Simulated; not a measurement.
# 1T-NbSTe bilayer (AA) in a perpendicular field

What dipole does a perpendicular field induce in the 1T-NbSTe bilayer (AA)? A positive field points along +c.

Calculated with an electronic-structure code; plane-wave DFT, r2SCAN-D4, built-in PAW, in the first sound run; inputs show where later runs differ.

### Step 1. The structure

The cell holds 6 atoms: 2 Te, 2 Nb and 2 S. Cell: a = 3.724 Å, b = 3.724 Å, c = 50.398 Å, α = 90.0°, β = 90.0°, γ = 120.0°. Regions: layer 1: 1T-NbSTe, 3 atoms (1 Te, 1 Nb and 1 S); layer 2: 1T-NbSTe, 3 atoms (1 Te, 1 Nb and 1 S). Vacuum lies along c.

Structure file:

```cif
data_structure
_symmetry_space_group_name_H-M 'P 1'
_symmetry_Int_Tables_number 1
_cell_length_a 3.7239
_cell_length_b 3.7239
_cell_length_c 50.3979
_cell_angle_alpha 90.000
_cell_angle_beta 90.000
_cell_angle_gamma 120.000
_cell_volume 605.24
loop_
_atom_site_label
_atom_site_type_symbol
_atom_site_fract_x
_atom_site_fract_y
_atom_site_fract_z
_atom_site_occupancy
Te1 Te 0.66667 0.33333 0.40379 1
Nb2 Nb 0.00000 0.00000 0.44169 1
S3 S 0.33333 0.66667 0.46875 1
Te4 Te 0.66667 0.33333 0.53125 1
Nb5 Nb 0.00000 0.00000 0.56915 1
S6 S 0.33333 0.66667 0.59621 1
```

### Step 2. Relaxing the slab

The starting cell is a guess, so the in-plane lattice and the atoms are relaxed first, with the slab cut off from its images along the normal.

input.yaml reads:

```yaml
crystal:
  lattice:
    - [3.723864, 0.0, 0.0]
    - [-1.861932, 3.2249608242, 0.0]
    - [0.0, 0.0, 50.3979021659]
  atoms:
    - { symbol: Te, position: [0.6666666667, 0.3333333333, 0.4037866484] }
    - { symbol: Nb, position: [0.0, 0.0, 0.4416896651], spin: 1.0 }
    - { symbol: S, position: [0.3333333333, 0.6666666667, 0.4687486992] }
    - { symbol: Te, position: [0.6666666667, 0.3333333333, 0.5312513008] }
    - { symbol: Nb, position: [0.0, 0.0, 0.5691543174], spin: 1.0 }
    - { symbol: S, position: [0.3333333333, 0.6666666667, 0.5962133516] }
  periodic: [true, true, false]
magnetization:
  spin_polarized: true
kpoints:
  mp_grid: { grid: [12, 12, 1] }
hamiltonian:
  xc: r2scan
  dispersion: d4
scf:
  occupations: { method: fermi_dirac, width: 0.05 }
  convergence: { dr2_threshold: 1.0e-09 }
relax:
  f_tol: 0.004
  max_steps: 90
  cell: {}
output:
  write_potential: true
  write_density: true
  volumetric_format: npy
```

On the command line:

```sh
dft run input.yaml --threads 4 --pin off --max-ram 12288MiB --backend cpu --events-out ev --progress --plain --runs-dir out
```

Numbers of over 12 decimals in the logs are rounded to 6 here.

Log:

```text
Warning: relax.cell: scf.convergence.dr2_threshold = 1e-9 eV is looser than the 1.54636246103e-10 eV advised for a relaxation that steers and ends on the stress (1e-10 eV for each atom of the cell: 6, times the square of relax.cell.stress_2d_tol = 0.05 N/m over 19.7 Å (the atoms' height at the walk's start and 5 Å past either face), 2.538e-2 GPa, over a crystal's default 0.05). What an SCF threshold leaves in a stress goes as its square root, and in the free energy as the threshold itself, and one threshold admits the most on a small cell: [figures from the program's tests cut] Set scf.convergence.dr2_threshold to 1.54636246103e-10 eV or tighter. [rest of the remark cut]
Engine: dft, aarch64-unknown-linux-gnu
Pseudopotentials: kind: paw
Pseudopotential: Te, paw, valence charge 16, recommended cutoff 500 eV (meta_gga), Te.paw
Pseudopotential: Nb, paw, valence charge 13, recommended cutoff 500 eV (meta_gga), Nb.paw
Pseudopotential: S, paw, valence charge 6, recommended cutoff 500 eV (meta_gga), S.paw
Functional definition: r2SCAN
  parameter k0 = 0.174
  parameter k1 = 0.065
  parameter a1 = 4.9479
  exchange = r2scan_x(k0 = k0, k1 = k1, a1 = a1)
  correlation = r2scan_c
Crystal: 6 atoms, lattice volume = 605.244 Å³
Basis set: ecut = 500 eV, 15375 PW (Γ), exchange–correlation on 120×120×1500 points (64 copies of the dense FFT grid, shifted against one another)
Bands: 44, of which v1, the nominal top of the filled ones, is band 35 counted from 1 (34 counted from 0)
Symmetry: 6 space group operations
Space group: P3m1 (ITA 156), of the structure as read, at distance tolerance 8.5e-5 Å
Magnetic group: BNS 156.49 (UNI 1279), of the structure as read, at distance tolerance 8.5e-5 Å
k-points: 19 of 144 (time reversal used)
Non-local potential: Te, projectors of the file, l = 0: 2, l = 1: 2, l = 2: 2, l = 3: 2
Non-local potential: Nb, projectors of the file, l = 0: 3, l = 1: 2, l = 2: 2, l = 3: 1
Non-local potential: S, projectors of the file, l = 0: 2, l = 1: 2, l = 2: 2
PAW form: soft (Blöchl's): semilocal exchange-correlation on the pseudo side does not see the compensation charge
PAW frozen core: Te, regenerated for the run's functional (the file was generated under x = pbe(κ = 0.804, μ = 0.219515), c = pbe(β = 0.066725))
PAW frozen core: Nb, regenerated for the run's functional (the file was generated under x = pbe(κ = 0.804, μ = 0.219515), c = pbe(β = 0.066725))
PAW frozen core: S, regenerated for the run's functional (the file was generated under x = pbe(κ = 0.804, μ = 0.219515), c = pbe(β = 0.066725))
PAW one-centre angular grid: Te, 590 points (default); XC on 160 Gauss nodes
PAW one-centre angular grid: Nb, 590 points (default); XC on 160 Gauss nodes
PAW one-centre angular grid: S, 302 points (default); XC on 160 Gauss nodes
Initial density: superposition of atomic densities (neutral atoms: chi_scale 0, normalization atom)
Starting moments: Σ|m| = 2 μB on 2 of 6 sites
Initial wavefunctions: pseudopotential atomic-orbital guess
Functional: x = r2scan, c = r2scan; τ floored in thin density (d = 2e-4 eV/Å³)
SCF iter   1: F=—  HF=-24933.986720 eV  |F-HF|=—  |Δ(HF+E_count)|=         —  Δρ=1.54e-2 (↑1.54e-2 ↓1.34e-2)  dr2=9.24e0  dr2_τ=9.27e-2  dr2_m=3.61e-2  M=1.487 μB ∫|m|=1.778 μB  β_m=1.00  ethr=3.10e-3  ⟨swp⟩=17.2  Hψ=11587  notcnv=0
Mixer restart at iter 1: flushing history
preconditioner: auto → LDOS  [metal: Δε(μ)=0.034 eV  Ē_g=7.778 eV  σ=0.050 eV  W_gap=0.17  n_scr=30 (ndim 8)  ℏωp=8.8 eV  f_vac=0.727  D(μ)=2.71/eV (n_scr^D=14)]
spin=Collinear: LDOS preconditioning applied to the charge; magnetization (m = ρ↑ − ρ↓) channel mixes plain (no charge-response kernel on spin).
SCF iter   2: F=—  HF=-24933.514449 eV  |F-HF|=—  |Δ(HF+E_count)|=   4.72e-1  Δρ=9.06e-3 (↑8.27e-3 ↓9.06e-3)  dr2=3.18e0  dr2_τ=2.12e-2  dr2_m=4.13e-3  M=1.529 μB ∫|m|=1.903 μB  β_m=0.44  ethr=3.10e-3  ⟨swp⟩=4.0  Hψ=3626  notcnv=0  defer=50  κ⁻¹=1.0e0(r=1)
SCF iter   3: F=—  HF=-24933.570814 eV  |F-HF|=—  |Δ(HF+E_count)|=   5.64e-2  Δρ=3.96e-3 (↑3.69e-3 ↓3.96e-3)  dr2=2.03e-1  dr2_τ=2.74e-3  dr2_m=1.68e-2  M=1.583 μB ∫|m|=2.033 μB  β_m=1.00  ethr=3.10e-3  ⟨swp⟩=3.6  Hψ=3500  notcnv=0  defer=50  κ⁻¹=4.8e-2(r=2)
SCF iter   4: F=—  HF=-24933.679818 eV  |F-HF|=—  |Δ(HF+E_count)|=         —  Δρ=2.18e-3 (↑2.07e-3 ↓2.18e-3)  dr2=5.57e-2  dr2_τ=8.45e-4  dr2_m=1.45e-3  M=1.668 μB ∫|m|=2.132 μB  β_m=1.00  ethr=2.90e-4  ⟨swp⟩=3.5  Hψ=3706  notcnv=0  defer=40  κ⁻¹=4.8e-2(r=2)
SCF iter   5: F=—  HF=-24933.702892 eV  |F-HF|=—  |Δ(HF+E_count)|=   2.31e-2  Δρ=1.37e-3 (↑1.31e-3 ↓1.37e-3)  dr2=2.09e-2  dr2_τ=2.91e-4  dr2_m=2.90e-4  M=1.694 μB ∫|m|=2.191 μB  β_m=1.00  ethr=7.96e-5  ⟨swp⟩=2.2  Hψ=2469  notcnv=0  defer=40  κ⁻¹=2.2e-3(r=3)
SCF iter   6: F=—  HF=-24933.719355 eV  |F-HF|=—  |Δ(HF+E_count)|=         —  Δρ=3.38e-4 (↑3.31e-4 ↓3.38e-4)  dr2=1.49e-3  dr2_τ=3.32e-5  dr2_m=1.85e-5  M=1.714 μB ∫|m|=2.273 μB  β_m=1.00  ethr=2.99e-5  ⟨swp⟩=3.3  Hψ=3870  notcnv=0  defer=40  κ⁻¹=2.2e-3(r=3)
SCF iter   7: F=—  HF=-24933.719638 eV  |F-HF|=—  |Δ(HF+E_count)|=   2.82e-4  Δρ=1.87e-4 (↑1.87e-4 ↓1.78e-4)  dr2=5.21e-4  dr2_τ=9.27e-6  dr2_m=1.83e-5  M=1.709 μB ∫|m|=2.272 μB  β_m=1.00  ethr=2.13e-6  ⟨swp⟩=2.1  Hψ=2353  notcnv=0  defer=40  κ⁻¹=4.6e-5(r=4)
SCF iter   8: F=—  HF=-24933.719934 eV  |F-HF|=—  |Δ(HF+E_count)|=   2.97e-4  Δρ=8.77e-5 (↑8.77e-5 ↓8.08e-5)  dr2=3.92e-5  dr2_τ=3.32e-6  dr2_m=2.93e-5  M=1.692 μB ∫|m|=2.236 μB  β_m=1.00  ethr=7.45e-7  ⟨swp⟩=2.9  Hψ=3328  notcnv=0  defer=40  κ⁻¹=2.1e-6(r=5)
SCF iter   9: F=—  HF=-24933.720170 eV  |F-HF|=—  |Δ(HF+E_count)|=   2.36e-4  Δρ=4.74e-5 (↑4.63e-5 ↓4.74e-5)  dr2=6.95e-6  dr2_τ=9.04e-7  dr2_m=9.20e-6  M=1.681 μB ∫|m|=2.203 μB  β_m=1.00  ethr=5.59e-8  ⟨swp⟩=3.2  Hψ=3804  notcnv=0  defer=40  κ⁻¹=1.2e-6(r=6)
SCF iter  10: F=—  HF=-24935.292460 eV  |F-HF|=—  |Δ(HF+E_count)|=         —  Δρ=1.29e-2 (↑1.29e-2 ↓1.29e-2)  dr2=1.38e-2  dr2_τ=1.14e-1  dr2_m=9.26e-1  M=-0.167 μB ∫|m|=2.331 μB  β_m=1.00  ethr=9.93e-9  ⟨swp⟩=4.2  Hψ=4107  notcnv=0  defer=40
Mixer restart at iter 10: flushing history
SCF iter  11: F=—  HF=-24933.713752 eV  |F-HF|=—  |Δ(HF+E_count)|=    1.58e0  Δρ=1.93e-3 (↑1.68e-3 ↓1.93e-3)  dr2=2.92e-2  dr2_τ=3.03e-3  dr2_m=1.78e-2  M=0.004 μB ∫|m|=2.140 μB  β_m=0.30  ethr=7.14e-5  ⟨swp⟩=4.7  Hψ=4402  notcnv=0  defer=40
SCF iter  12: F=—  HF=-24933.713791 eV  |F-HF|=—  |Δ(HF+E_count)|=   3.91e-5  Δρ=1.42e-3 (↑1.24e-3 ↓1.42e-3)  dr2=1.31e-2  dr2_τ=9.14e-5  dr2_m=9.69e-3  M=0.003 μB ∫|m|=2.139 μB  β_m=0.30  ethr=4.18e-5  ⟨swp⟩=3.3  Hψ=2489  notcnv=0  defer=39  κ⁻¹=1.0e0(r=1)
[...]
relax step   8: F+E_penalty+E_count = -24934.04700202 eV  Δ(F+E_penalty+E_count) = -2.414e-5 eV  max|allowed force component| = 6.140e-4 eV/Å  Δτ_max = 0.0035 Å  P = -0.001 N/m  Ω = 546.778 Å³  energy of the carried Pulay correction = +3.192e-3 eV  fix = [c, alpha, beta]  reactions: c -0.000 N/m  (15 SCF iters, accepted)
Basis set: ecut = 500 eV, 13971 PW (Γ), exchange–correlation on 108×108×1500 points (64 copies of the dense FFT grid, shifted against one another)
Initial wavefunctions: pseudopotential atomic-orbital guess (no wavefunctions were taken with the density)
iter 1 solved again at ethr=1.33e-7 eV; its pass at ethr=3.10e-3 eV (dr2=9.32e-5 eV) is discarded
SCF iter   1: F=—  HF=-24934.044392 eV  |F-HF|=—  |Δ(HF+E_count)|=         —  Δρ=4.12e-5 (↑3.95e-5 ↓4.12e-5)  dr2=3.72e-6  dr2_τ=1.14e-5  dr2_m=1.44e-8  M=0.717 μB ∫|m|=0.837 μB  β_m=1.00  ethr=1.33e-7  ⟨swp⟩=6.7  Hψ=19788  notcnv=0
spin=Collinear: LDOS preconditioning applied to the charge; magnetization (m = ρ↑ − ρ↓) channel mixes plain (no charge-response kernel on spin).
SCF iter   2: F=—  HF=-24934.044353 eV  |F-HF|=—  |Δ(HF+E_count)|=   3.90e-5  Δρ=2.80e-5 (↑2.80e-5 ↓2.80e-5)  dr2=1.72e-6  dr2_τ=6.93e-7  dr2_m=1.19e-9  M=0.717 μB ∫|m|=0.837 μB  β_m=1.00  ethr=5.32e-9  ⟨swp⟩=3.0  Hψ=3441  notcnv=0  κ⁻¹=1.0e0(r=1)
SCF iter   3: F=—  HF=-24934.044357 eV  |F-HF|=—  |Δ(HF+E_count)|=   3.46e-6  Δρ=1.34e-5 (↑1.34e-5 ↓1.34e-5)  dr2=3.94e-7  dr2_τ=1.56e-7  dr2_m=1.17e-9  M=0.717 μB ∫|m|=0.837 μB  β_m=1.00  ethr=2.46e-9  ⟨swp⟩=2.4  Hψ=2912  notcnv=0  κ⁻¹=6.4e-2(r=2)
SCF iter   4: F=—  HF=-24934.044358 eV  |F-HF|=—  |Δ(HF+E_count)|=   1.07e-6  Δρ=1.39e-6 (↑1.39e-6 ↓1.35e-6)  dr2=1.96e-8  dr2_τ=1.57e-9  dr2_m=5.63e-10  M=0.716 μB ∫|m|=0.836 μB  β_m=1.00  ethr=5.63e-10  ⟨swp⟩=2.6  Hψ=3375  notcnv=0  κ⁻¹=1.1e-3(r=3)
SCF iter   5: F=—  HF=-24934.044358 eV  |F-HF|=—  |Δ(HF+E_count)|=   5.91e-9  Δρ=5.79e-7 (↑5.79e-7 ↓5.20e-7)  dr2=3.31e-9  dr2_τ=1.46e-10  dr2_m=2.83e-10  M=0.716 μB ∫|m|=0.836 μB  β_m=1.00  ethr=2.80e-11  ⟨swp⟩=3.6  Hψ=4097  notcnv=0  κ⁻¹=4.2e-4(r=4)
SCF iter   6: F=—  HF=-24934.044358 eV  |F-HF|=—  |Δ(HF+E_count)|=   1.82e-9  Δρ=2.54e-7 (↑2.54e-7 ↓2.49e-7)  dr2=3.54e-10  dr2_τ=3.66e-11  dr2_m=1.68e-10  M=0.716 μB ∫|m|=0.836 μB  β_m=1.00  ethr=4.73e-12  ⟨swp⟩=3.3  Hψ=3538  notcnv=0  κ⁻¹=1.2e-5(r=5)
SCF iter   7: F=-24934.044358 eV  HF=-24934.044358 eV  |F-HF|=4.37e-10  |Δ(HF+E_count)|=   1.19e-9  Δρ=1.90e-7 (↑1.47e-7 ↓1.90e-7)  dr2=6.13e-10  dr2_τ=1.78e-11  dr2_m=1.09e-10  M=0.716 μB ∫|m|=0.836 μB  ethr=1.00e-12  ⟨swp⟩=12.0  Hψ=13119  notcnv=0
SCF 9 converged in 7 iterations: F = -24934.044358 eV  dr2 = 6.13e-10
relax step   9: F+E_penalty+E_count = -24934.04435775 eV  Δ(F+E_penalty+E_count) = +2.644e-3 eV  max|allowed force component| = 7.401e-4 eV/Å  Δτ_max = 0.0000 Å  P = -0.015 N/m  Ω = 546.778 Å³  fix = [c, alpha, beta]  reactions: c -0.000 N/m  stress off target by 1.50e-2 N/m on what of the cell is left free  SCF on the basis re-selected at this cell (its energy is not comparable with the rows above)  (7 SCF iters)
basis re-selected at this cell: Δ(F+E_penalty+E_count) = +2.644e-3 eV, ΔP = -0.014 N/m vs the last step (what re-selecting the basis moved, of the pressure what is left beyond the Pulay correction that the steps carried, after the strain that the cell walked since its last selection, with what the two solves' SCF thresholds leave and, on support functions, any second-order correction that the steps lacked; it is no measure of the basis error at this ecutwfc). The dense FFT grid was sized anew with the basis: this SCF ran on 27×27×375 points, the steps before it on 30×30×375, so part of this shift can come from that change (see relax.cell in the input reference). [rest of the remark cut]
WARN: The output density's exchange-correlation potential varies sharply where the density is thin. Do not read a vacuum level from v_tot or v_xc, or from such a field of the output density. On a cell that repeats whose density bears no net charge and no dipole along the vacuum's axis use v_es (v_loc + v_h of the components); under efield.dipole_correction with no amplitude use v_es + v_field, which holds any externa [...]
SCF converged after 7 iterations
Stability not checked: this state was not tested for a lower state beside it, because the mixer in use, unlike msr1, does not test its closes by its own steps (another_mixer; see scf.mixing.algorithm and scf.lower_state_search)
Magnetization: 0.7163 μB (35.3582 up, 34.6418 down)
Absolute magnetization: 0.8381 μB (∫|ρ↑−ρ↓|, with the PAW one-centre terms)
Spin contamination: 0.0131 ħ² per cell (⟨S²⟩ above its minimum at these occupations)
Per-site moments (μB) at R_I (Å): [(-0.017813, 1.159997), (0.240826, 1.021260), (0.015055, 1.021260), (-0.016939, 1.159946), (0.201301, 1.020250), (0.014011, 1.020250)]
Free energy (F): -24934.044358 eV
Harris-Foulkes:  -24934.044358 eV  (|F-HF|=4.37e-10)
Internal energy: -24934.011600 eV  (E = F + TS)
E sigma→0 (E₀):  -24934.027979 eV
Entropy (-TS):   -0.032758 eV (-5.460 meV/atom)
Fermi energy:    -4.896048 eV
--- Per-component energies (eV) ---
  E_band       = -1913.636034
  E_kinetic    = 1359.469964
  E_local      = -354351.478620  (includes V_loc(G=0)·N_el)
  E_nonlocal   = -326.250212
  E_hartree    = 176623.085759
  E_xc         = -752.974024
  E_vxc        = -884.710496  (∫ρ·V_xc dr)
  E_paw        = -16772.074719  (= ΣΔE_a)
  E_vpaw       = -1008.789139  (= ΣTr[D̂ρ^β])
  E_aug_tail   = -0.000068  (compensation charges beyond the density's cutoff)
  E_vtau       = 51.950417  (kinetic-family band-sum trace: ∫τ·v_τ [+ j·A + Jᵃ·Aᵃ] dr)
  E_ewald      = 169286.919831
  E_disp       = -0.674827  (pairwise vdW)
  E_core_change = -0.034684  (= ΣΔE_core)
  E_smearing   = -0.032758  (= −TS)
  E_closure    = 0.000000  (closes the sum)
  Σ components = -24934.044358   (vs F -24934.044358, Δ=0.00e0)
--- Forces (eV/Å), atoms counted from 1 ---
  atom   1  Te    -0.00000000     0.00000000    -0.00001109
  atom   2  Nb     0.00000000    -0.00000000    -0.00012431
  atom   3  S      0.00000000    -0.00000000    -0.00073988
  atom   4  Te    -0.00000000     0.00000000     0.00062010
  atom   5  Nb     0.00000000    -0.00000000     0.00020300
  atom   6  S      0.00000000    -0.00000000     0.00005335
  max |Σ_I F_I| component: 1.17e-6 eV/Å
--- 2D stress c σ (N/m, compression-positive) ---
       -0.014957       0.000000      -0.000000
       -0.000000      -0.014957      -0.000000
       -0.000000      -0.000000      -0.000000
  P = ½ c Tr σ = -0.0150 N/m
--- Band table (eV; the first three rows and the last of 38) ---
  k-point 0 ↑: bands = [... 31 lower, -5.1870, -5.1608, -5.1608, -4.6341, -4.3830, -4.3830, -4.2865, -4.2865, ... 5 higher]
  k-point 1 ↑: bands = [... 31 lower, -5.6811, -5.4783, -5.4380, -4.8670, -4.7742, -4.0927, -4.0129, -4.0053, ... 5 higher]
  k-point 2 ↑: bands = [... 31 lower, -6.6165, -5.8726, -5.8201, -5.0802, -5.0086, -3.9035, -3.7413, -3.6521, ... 5 higher]
  k-point 18 ↓: bands = [... 31 lower, -8.1900, -7.9747, -7.9050, -3.8770, -3.7411, -3.5874, -3.5543, -3.5421, ... 5 higher]
  the weakly bound empty levels are not read free of the cell's end (no_gap_told)
--- Relaxed structure (8 steps of the walk, 8 accepted, 1 SCFs on fresh bases) ---
  F+E_penalty+E_count = -24934.04435775 eV   max|allowed force component| = 7.401e-4 eV/Å   (the final SCF, on the basis selected at the relaxed cell)
  cell:  # Å, volume = 546.7783 Å³
    - [3.539436, 0.0, 0]
    - [-1.769718, 3.065242, 0]
    - [0, 0, 50.3979021659]
  atoms:
    - { symbol: Te, position: [0.666667, 0.333333, 0.402726] }
    - { symbol: Nb, position: [0, 0, 0.441059] }
    - { symbol: S, position: [0.333333, 0.666667, 0.468793] }
    - { symbol: Te, position: [0.666667, 0.333333, 0.531320] }
    - { symbol: Nb, position: [0, 0, 0.569649] }
    - { symbol: S, position: [0.333333, 0.666667, 0.597297] }
```

The job ended after 17 min (4 threads of Arm Neoverse V2, shared host; peak memory 3.1 GiB).

Relaxation path:

```tsv
step	energy less that of the first step (eV)	largest force component (eV/Å)	volume (Å³)
1	0.0000	0.7857	605.24
2	-0.2074	0.9529	556.59
3	-0.2992	0.3549	536.01
4	-0.3255	0.0559	549.95
5	-0.3269	0.0259	546.75
6	-0.3269	0.0141	546.76
7	-0.3269	0.0081	546.90
8	-0.3269	0.0006	546.78
9*	-0.3243	0.0007	546.78
```

Relaxation steps marked * repeat the geometry before them on a plane-wave basis chosen anew for their cell, so energy and pressure can jump there.

The run keeps the 6 symmetry operations that it works with, so distortions that break them were not tested.

```tsv
cell as run	before	after	change
a (Å)	3.724	3.539	-5.0 %
b (Å)	3.724	3.539	-5.0 %
```

The atoms that moved most (Å, along periodic axes as changes of fractional coordinates times the final cell, across vacuum about the mean position):

```tsv
atom	dx	dy	dz	length
S6	0.000	0.000	0.055	0.055
Te1	0.000	0.000	-0.053	0.053
Nb2	0.000	0.000	-0.032	0.032
Nb5	0.000	0.000	0.025	0.025
```

Final coordinates:

```xyz
6
Lattice="3.5394 0.0000 0.0000 -1.7697 3.0652 0.0000 0.0000 0.0000 50.3979" Properties=species:S:1:pos:R:3
Te    1.7697    1.0217   20.2966
Nb    0.0000    0.0000   22.2284
S     0.0000    2.0435   23.6262
Te    1.7697    1.0217   26.7774
Nb    0.0000    0.0000   28.7091
S     0.0000    2.0435   30.1025
```

This step gave:

| Quantity | Value |
| --- | --- |
| energy at zero smearing | -24934.0280 eV |
| total moment | 0.7163 μB |
| site moments | -0.01781, 0.2408, 0.01505, -0.01694, 0.2013, 0.01401 μB |

Site moment by atom:

```tsv
atom	site moment (μB)
Te1	-0.018
Nb2	0.241
S3	0.015
Te4	-0.017
Nb5	0.201
S6	0.014
```

The lattice constant a goes from 3.724 to 3.539 Å.

[end of part 1 of 3]

[Logs are printed without paths, hosts, clocks, repeated set-up lines and the standing remarks that a program may print on its own settings, such as how far it seeks lower states.]

[Hosts, paths, dates, database ids (printed as entryN), source tags and the programs' standing remarks are cut or masked in the printed files.]

[Maps of the electrostatic potential energy from the program leave out the sawtooth potential of an applied field or a dipole correction, so their vacuum need not be flat; planar profiles and work functions include it.]
